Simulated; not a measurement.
**Amorphous C: valence band and core levels**

Wanted: XPS lines and valence band of amorphous C, from a random start taken through short hot and cool dynamics.

Program: an electronic-structure code. Level of theory: DFT, LDA, plane-wave PAW, scalar-relativistic; PAW set soft_1. Results are calculated unless marked as measured.

## 1. The starting structure

The cell holds 42 atoms: 42 C. Its edges and angles: a = 6.855 Å, b = 6.855 Å, c = 6.855 Å, α = 90.0°, β = 90.0°, γ = 90.0°. How the cell was made: glass; density 2.6 g/cm³; hottest run set to 3500 K; random start, relaxed, three short dynamics runs, relaxed.

## 2. Relaxation

Random starting positions are first pushed apart, with loose settings.

File input.yaml:

```yaml
crystal:
  lattice:
    - [6.8554839657, 0.0, 0.0]
    - [0.0, 6.8554839657, 0.0]
    - [0.0, 0.0, 6.8554839657]
  atoms:
    - { symbol: C, position: [0.0856491671, 0.2368105066, 0.8012744652] }
    - { symbol: C, position: [0.5821620361, 0.0941286422, 0.4331269402] }
    - { symbol: C, position: [0.4790512981, 0.1597389146, 0.7345771514] }
    - { symbol: C, position: [0.1136720199, 0.3912281905, 0.5167401826] }
    - { symbol: C, position: [0.4306280204, 0.5867985714, 0.7378377873] }
    - { symbol: C, position: [0.9562672548, 0.2842011637, 0.6485472071] }
    - { symbol: C, position: [0.6962159967, 0.292720749, 0.0014900835] }
    - { symbol: C, position: [0.9734602748, 0.298401223, 0.313986002] }
    - { symbol: C, position: [0.8917110704, 0.5851629399, 0.4713096652] }
    - { symbol: C, position: [0.7732770096, 0.0303460077, 0.7069650957] }
    - { symbol: C, position: [0.2981630907, 0.7417566801, 0.7221648081] }
    - { symbol: C, position: [0.6827989079, 0.8200757502, 0.4285729043] }
    - { symbol: C, position: [0.7587054612, 0.8784801847, 0.1023199219] }
    - { symbol: C, position: [0.8497683375, 0.3939273326, 0.4796839235] }
    - { symbol: C, position: [0.1463345698, 0.6984263449, 0.291978616] }
    - { symbol: C, position: [0.3996562211, 0.6129094919, 0.1966392398] }
    - { symbol: C, position: [0.5669778745, 0.9210796773, 0.2057750482] }
    - { symbol: C, position: [0.8509011246, 0.1689873113, 0.9643577209] }
    - { symbol: C, position: [0.6236927281, 0.606883788, 0.9705587631] }
    - { symbol: C, position: [0.3692863061, 0.0848947722, 0.1935275815] }
    - { symbol: C, position: [0.2138669907, 0.8586419322, 0.1267549797] }
    - { symbol: C, position: [0.2967577684, 0.4928469789, 0.8494604112] }
    - { symbol: C, position: [0.9652314208, 0.7081447707, 0.2136872194] }
    - { symbol: C, position: [0.6798841672, 0.3682818351, 0.5897002868] }
    - { symbol: C, position: [0.392970444, 0.3488515772, 0.3480197354] }
    - { symbol: C, position: [0.921427462, 0.5629220649, 0.7439102074] }
    - { symbol: C, position: [0.9471406632, 0.8421153871, 0.7440063436] }
    - { symbol: C, position: [0.6653466802, 0.3328566878, 0.1972187683] }
    - { symbol: C, position: [0.1739113494, 0.7678302622, 0.9376310347] }
    - { symbol: C, position: [0.8727650626, 0.564917845, 0.9648155496] }
    - { symbol: C, position: [0.6861509613, 0.5609786443, 0.6637430302] }
    - { symbol: C, position: [0.5624684694, 0.666376925, 0.3239121955] }
    - { symbol: C, position: [0.390948789, 0.3565715039, 0.7189069302] }
    - { symbol: C, position: [0.9624443813, 0.1356776064, 0.1153775127] }
    - { symbol: C, position: [0.0122625678, 0.810896425, 0.4341795995] }
    - { symbol: C, position: [0.0121528821, 0.8521464209, 0.9886481576] }
    - { symbol: C, position: [0.2364670108, 0.2660980474, 0.1983722051] }
    - { symbol: C, position: [0.6001924578, 0.4851084053, 0.8205761224] }
    - { symbol: C, position: [0.2097043096, 0.8779358314, 0.4639515154] }
    - { symbol: C, position: [0.8078668119, 0.8020806151, 0.910750228] }
    - { symbol: C, position: [0.4988134503, 0.6096040624, 0.5610307473] }
    - { symbol: C, position: [0.7949614442, 0.959165971, 0.5202406949] }
kpoints:
  mp_grid: { grid: [1, 1, 1] }
scf:
  occupations: { method: fermi_dirac, width: 0.1 }
  n_extra_bands: 27
hamiltonian:
  xc: lda
  pseudopotentials: { kind: paw, paw: { folder: soft_1 }, xc_functional: pbe }
output:
  forces: true
basis:
  ecutwfc: 320
relax:
  f_tol: 0.2
  max_steps: 25
```

Command:

```bash
$ dft run input.yaml --threads 8 --pin off --max-ram 23552MiB --backend cpu --events-out ev --progress --plain --runs-dir out
```

Numbers of over 12 decimals in the logs are rounded to 6 here.

Log:

```text
Warning: basis.ecutwfc = 320 eV is below the records' recommended 420 eV, and the density's cutoff is lower with it unless basis.ecutrho_ratio is high enough to keep the records' density cutoff: compare with a run at a higher cutoff
scf.n_extra_bands = 27 over 84 filled bands (N_el = 168.0): the run solves 111 bands
Engine: dft, aarch64-unknown-linux-gnu
Pseudopotentials: kind: paw
Pseudopotential: C, paw, valence charge 4, recommended cutoff 420 eV (normal), soft_1/C.paw
Functional definition: SPW92
  exchange = slater_x
  correlation = pw_c
Crystal: 42 atoms, lattice volume = 322.192 Å³
Basis set: ecut = 320 eV, 4139 PW (Γ)
Bands: 111, of which v1, the nominal top of the filled ones, is band 84 counted from 1 (83 counted from 0)
Symmetry: 1 space group operations
Space group: P1 (ITA 1), of the structure as read, at distance tolerance 6.9e-5 Å
k-points: 1
Non-local potential: C, projectors of the file, l = 0: 2, l = 1: 2, l = 2: 1
PAW form: soft (Blöchl's): semilocal exchange-correlation on the pseudo side does not see the compensation charge
PAW frozen core: C, regenerated for the run's functional, and the local potential with it (the file was generated under x = pbe(κ = 0.804, μ = 0.219515), c = pbe(β = 0.066725))
PAW one-centre angular grid: C, 110 points (default); XC on 64 Gauss nodes
Initial density: superposition of atomic densities (chi_scale 0.1, normalization cell)
Initial wavefunctions: pseudopotential atomic-orbital guess
Functional: x = slater, c = lda
SCF iter   1: F=—  HF=-10082.995417 eV  |F-HF|=—  |Δ(HF+E_count)|=         —  Δρ=1.07e-1  dr2=4.13e1  ethr=3.10e-3  ⟨swp⟩=5.0  Hψ=452  notcnv=0  defer=2
preconditioner: auto → Resta (q_TF=auto, 2.448 Å⁻¹)  ε∞=7.1  [insulator: Δε(μ)=0.264 eV  Ē_g=10.848 eV  σ=0.100 eV  W_gap=0.58  n_scr=80 (ndim 8)  ℏωp=26.8 eV  f_vac=0.000  D(μ)=10.09/eV (n_scr^D=80)  ε∞_Penn≈7.1]
SCF iter   2: F=—  HF=-10075.299592 eV  |F-HF|=—  |Δ(HF+E_count)|=    7.70e0  Δρ=5.49e-2  dr2=1.00e1  ethr=3.10e-3  ⟨swp⟩=2.0  Hψ=237  notcnv=0  defer=2
SCF iter   3: F=—  HF=-10072.389510 eV  |F-HF|=—  |Δ(HF+E_count)|=    2.91e0  Δρ=6.24e-3  dr2=1.25e-1  ethr=3.10e-3  ⟨swp⟩=2.0  Hψ=218  notcnv=0  defer=2
SCF iter   4: F=—  HF=-10072.363681 eV  |F-HF|=—  |Δ(HF+E_count)|=   2.58e-2  Δρ=1.86e-3  dr2=1.44e-2  ethr=7.45e-5  ⟨swp⟩=2.0  Hψ=145  notcnv=0  defer=2
SCF iter   5: F=—  HF=-10072.362091 eV  |F-HF|=—  |Δ(HF+E_count)|=   1.59e-3  Δρ=5.34e-4  dr2=1.24e-3  ethr=8.60e-6  ⟨swp⟩=2.0  Hψ=179  notcnv=0  defer=2
SCF iter   6: F=—  HF=-10072.362067 eV  |F-HF|=—  |Δ(HF+E_count)|=   2.48e-5  Δρ=1.59e-4  dr2=1.23e-4  ethr=7.41e-7  ⟨swp⟩=3.0  Hψ=230  notcnv=0  defer=2
SCF iter   7: F=-10072.362057 eV  HF=-10072.362065 eV  |F-HF|=7.91e-6  |Δ(HF+E_count)|=   1.55e-6  Δρ=5.69e-5  dr2=1.54e-5  ethr=5.95e-8  ⟨swp⟩=2.0  Hψ=349  notcnv=0
[...]
relax step   5: F+E_penalty+E_count = -10123.58987357 eV  Δ(F+E_penalty+E_count) = -9.700e0 eV  max|allowed force component| = 3.560e0 eV/Å  Δτ_max = 0.1955 Å  (6 SCF iters, dr2 threshold 1.00e-4 eV, accepted)
relax step  10: F+E_penalty+E_count = -10146.81735859 eV  Δ(F+E_penalty+E_count) = -2.616e0 eV  max|allowed force component| = 3.091e0 eV/Å  Δτ_max = 0.1969 Å  (7 SCF iters, dr2 threshold 1.00e-4 eV, accepted)
relax step  15: F+E_penalty+E_count = -10153.49705241 eV  Δ(F+E_penalty+E_count) = -5.392e-1 eV  max|allowed force component| = 1.140e0 eV/Å  Δτ_max = 0.1962 Å  (6 SCF iters, dr2 threshold 1.00e-4 eV, accepted)
relax step  20: F+E_penalty+E_count = -10157.54611138 eV  Δ(F+E_penalty+E_count) = -4.257e-1 eV  max|allowed force component| = 1.314e0 eV/Å  Δτ_max = 0.1207 Å  (6 SCF iters, dr2 threshold 1.00e-4 eV, accepted)
relax step  25: F+E_penalty+E_count = -10158.12825951 eV  Δ(F+E_penalty+E_count) = -9.692e-2 eV  max|allowed force component| = 7.828e-1 eV/Å  Δτ_max = 0.1004 Å  (9 SCF iters, accepted)
Step failed. What follows is not a result of the run: it is the report of the last solve that finished, which converged after 9 SCF iterations.
Free energy (F): -10158.128260 eV
Harris-Foulkes:  -10158.128260 eV  (|F-HF|=2.29e-8)
Internal energy: -10158.046037 eV  (E = F + TS)
E sigma→0 (E₀):  -10158.087148 eV
Entropy (-TS):   -0.082223 eV (-1.958 meV/atom)
Fermi energy:    8.590176 eV
--- Per-component energies (eV) ---
  E_band       = -77.651845
  E_kinetic    = 3727.121098
  E_local      = -5692.467160  (includes V_loc(G=0)·N_el)
  E_nonlocal   = 1017.387699
  E_hartree    = 1822.777504
  E_xc         = -1959.161551
  E_vxc        = -2423.278374  (∫ρ·V_xc dr)
  E_paw        = -3879.004826  (= ΣΔE_a)
  E_vpaw       = -351.970627  (= ΣTr[D̂ρ^β])
  E_aug_tail   = 0.002684  (compensation charges beyond the density's cutoff)
  E_ewald      = -5197.340448
  E_core_change = 2.638964  (= ΣΔE_core)
  E_smearing   = -0.082223  (= −TS)
  E_closure    = 0.000000  (closes the sum)
  Σ components = -10158.128260   (vs F -10158.128260, Δ=0.00e0)
--- Forces (eV/Å), atoms counted from 1 ---
  atom   1  C      0.40893776    -0.25041770     0.05528965
  atom   2  C      0.02939196    -0.01502029    -0.11990036
  atom   3  C     -0.05260101    -0.09820695     0.00446873
  atom   4  C      0.05529775     0.19771314     0.08086728
  atom   5  C     -0.50078445     0.10180815    -0.28519750
  atom   6  C     -0.36914890    -0.03754653    -0.10577832
  atom   7  C      0.01832048    -0.11863995    -0.02399620
  atom   8  C      0.53962521    -0.06766151    -0.32772561
[...]
atom  39  C     -0.02962122    -0.18508816     0.17831097
  atom  40  C     -0.02758052     0.06184332    -0.25904342
  atom  41  C      0.32555544     0.05754960     0.47335397
  atom  42  C     -0.09122275     0.12590502    -0.00864339
  max |Σ_I F_I| component: 1.25e-4 eV/Å
End of that report.
Error: geometry relaxation did not converge after 25 steps: max|allowed force component| = 7.83e-1 eV/Å (threshold 2.0e-1). Raise `relax.max_steps` over both its present limit and 25, loosen `relax.f_tol`, or start from a geometry closer to equilibrium. Where this run's directory can be resumed (`checkpoint.write`), a resume goes on for up to `relax.max_steps` more
```

Elapsed: 13 s, on 8 threads of Arm Neoverse V1, shared host; peak memory 0.39 GiB.

The run stopped before the relaxation met all its tests.

The program's message: “Error: geometry relaxation did not converge after 25 steps: max|allowed force component| = 7.83e-1 eV/Å (threshold 2.0e-1). Raise `relax.max_steps` over both its present limit and 25, loosen `relax.f_ …”

[end of part 1 of 7]

[Logs are printed without paths, hosts, clocks, repeated set-up lines and the standing remarks that a program may print on its own settings, such as how far it seeks lower states.]

[Hosts, paths, dates, database ids (printed as entryN), source tags and the programs' standing remarks are cut or masked in the printed files.]

[Maps of the electrostatic potential energy from the program leave out the sawtooth potential of an applied field or a dipole correction, so their vacuum need not be flat; work functions include it.]
